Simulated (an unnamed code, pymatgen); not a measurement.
# Powder pattern of SrCu₂Pb₂

```cif
data_sample
_cell_length_a 4.57771
_cell_length_b 4.57771
_cell_length_c 11.28947
_cell_angle_alpha 90.0000
_cell_angle_beta 90.0000
_cell_angle_gamma 90.0000
_space_group_name_H-M_alt 'I4/mmm'
_space_group_IT_number 139
loop_
_space_group_symop_operation_xyz
  'x,y,z'
  '-x,-y,-z'
  '-y,x,z'
  'y,-x,-z'
  '-x,-y,z'
  'x,y,-z'
  'y,-x,z'
  '-y,x,-z'
  'x,-y,-z'
  '-x,y,z'
  '-y,-x,-z'
  'y,x,z'
  '-x,y,-z'
  'x,-y,z'
  'y,x,-z'
  '-y,-x,z'
  'x+1/2,y+1/2,z+1/2'
  '-x+1/2,-y+1/2,-z+1/2'
  '-y+1/2,x+1/2,z+1/2'
  'y+1/2,-x+1/2,-z+1/2'
  '-x+1/2,-y+1/2,z+1/2'
  'x+1/2,y+1/2,-z+1/2'
  'y+1/2,-x+1/2,z+1/2'
  '-y+1/2,x+1/2,-z+1/2'
  'x+1/2,-y+1/2,-z+1/2'
  '-x+1/2,y+1/2,z+1/2'
  '-y+1/2,-x+1/2,-z+1/2'
  'y+1/2,x+1/2,z+1/2'
  '-x+1/2,y+1/2,-z+1/2'
  'x+1/2,-y+1/2,z+1/2'
  'y+1/2,x+1/2,-z+1/2'
  '-y+1/2,-x+1/2,z+1/2'
loop_
_atom_site_label
_atom_site_type_symbol
_atom_site_fract_x
_atom_site_fract_y
_atom_site_fract_z
_atom_site_occupancy
  Pb1 Pb 0.500000 0.500000 0.13396 1
  Sr1 Sr 0.000000 0.000000 0.000000 1
  Cu1 Cu 0.500000 0.000000 0.250000 1
```

The structure is made up (other elements in a known structure type) and was relaxed with DFT (PBEsol) in that symmetry; it need not be stable.

Q: Which lines appear with Cu Kα (mean) X-rays, λ = 1.54184 Å between 10° and 75°, and how strong are they (lines of intensity 1 or more; no thermal factor)?

| 2θ (°) | d (Å) | I | hkl |
| --- | --- | --- | --- |
| 15.699 | 5.6447 | 6.5 | 002 |
| 20.941 | 4.2422 | 47.1 | 101 |
| 27.556 | 3.2369 | 47.1 | 110 |
| 30.757 | 2.9070 | 100.0 | 103 |
| 31.703 | 2.8224 | 3.8 | 004 |
| 31.870 | 2.8080 | 17.0 | 112 |
| 39.366 | 2.2889 | 58.9 | 200 |
| 42.495 | 2.1273 | 47.6 | 114 |
| 42.625 | 2.1211 | 2.1 | 202 |
| 44.755 | 2.0250 | 16.6 | 105 |
| 45.004 | 2.0144 | 13.9 | 211 |
| 50.769 | 1.7983 | 50.4 | 213 |
| 51.399 | 1.7777 | 4.5 | 204 |
| 56.577 | 1.6267 | 12.9 | 116 |
| 56.892 | 1.6185 | 20.0 | 220 |
| 60.902 | 1.5211 | 7.2 | 107 |
| 61.103 | 1.5166 | 13.3 | 215 |
| 61.303 | 1.5122 | 2.9 | 301 |
| 64.356 | 1.4476 | 9.6 | 310 |
| 66.073 | 1.4141 | 11.6 | 303 |
| 66.226 | 1.4112 | 5.5 | 008 |
| 66.609 | 1.4040 | 2.2 | 224 |
| 66.704 | 1.4022 | 3.6 | 312 |
| 73.161 | 1.2936 | 5.4 | 118 |
| 73.527 | 1.2881 | 18.9 | 314 |
| 74.965 | 1.2669 | 8.1 | 217 |

The strongest lines are 103 at 30.76°, 200 at 39.37° and 213 at 50.77°. Calculated with pymatgen: kinematic powder X-ray diffraction, neutral independent atoms without anomalous dispersion, Lorentz-polarisation factor of an unpolarised beam without monochromator.

Intensity goes as |F|² × multiplicity × Lorentz-polarisation factor, with F = Σ f exp(−B s²) × Σ exp 2πi(hx + ky + lz) over the elements, s = sin θ/λ (f in electrons):

| hkl | s (Å⁻¹) | Pb: f·T × phase sum | Sr: f·T × phase sum | Cu: f·T × phase sum | abs F | m | LP | I |
| --- | --- | --- | --- | --- | --- | --- | --- | --- |
| 103 | 0.172 | 71.86 × (3.26) | 31.22 × (2.00) | 24.59 × (0.00) | 296.9 | 8 | 25.6 | 100.0 |
| 116 | 0.307 | 61.09 × (1.33) | 25.63 × (2.00) | 19.57 × (4.00) | 210.5 | 8 | 6.6 | 12.9 |
| 213 | 0.278 | 63.31 × (3.26) | 26.68 × (2.00) | 20.63 × (0.00) | 260.0 | 16 | 8.4 | 50.4 |

For 103, |F| is 66 % of what all atoms in phase would give; for 116 it is 56 %.

What the underlying runs cost (SrCu2Pb2), all on 4 threads of Arm Neoverse V2, shared host:

| program | run | level | atoms | k-mesh | cutoff | wall time |
| --- | --- | --- | --- | --- | --- | --- |
| pymatgen | X-ray powder pattern | – | – | – | – | 1.1 s |
| unnamed code | cell relaxation | PBEsol, spin-polarised | 5 | 8×8×8 | 420 eV | 51 s |

[Logs are printed without paths, hosts, clocks, repeated set-up lines and the standing remarks that a program may print on its own settings, such as how far it seeks lower states.]

[A formula made up here can match a known compound.]
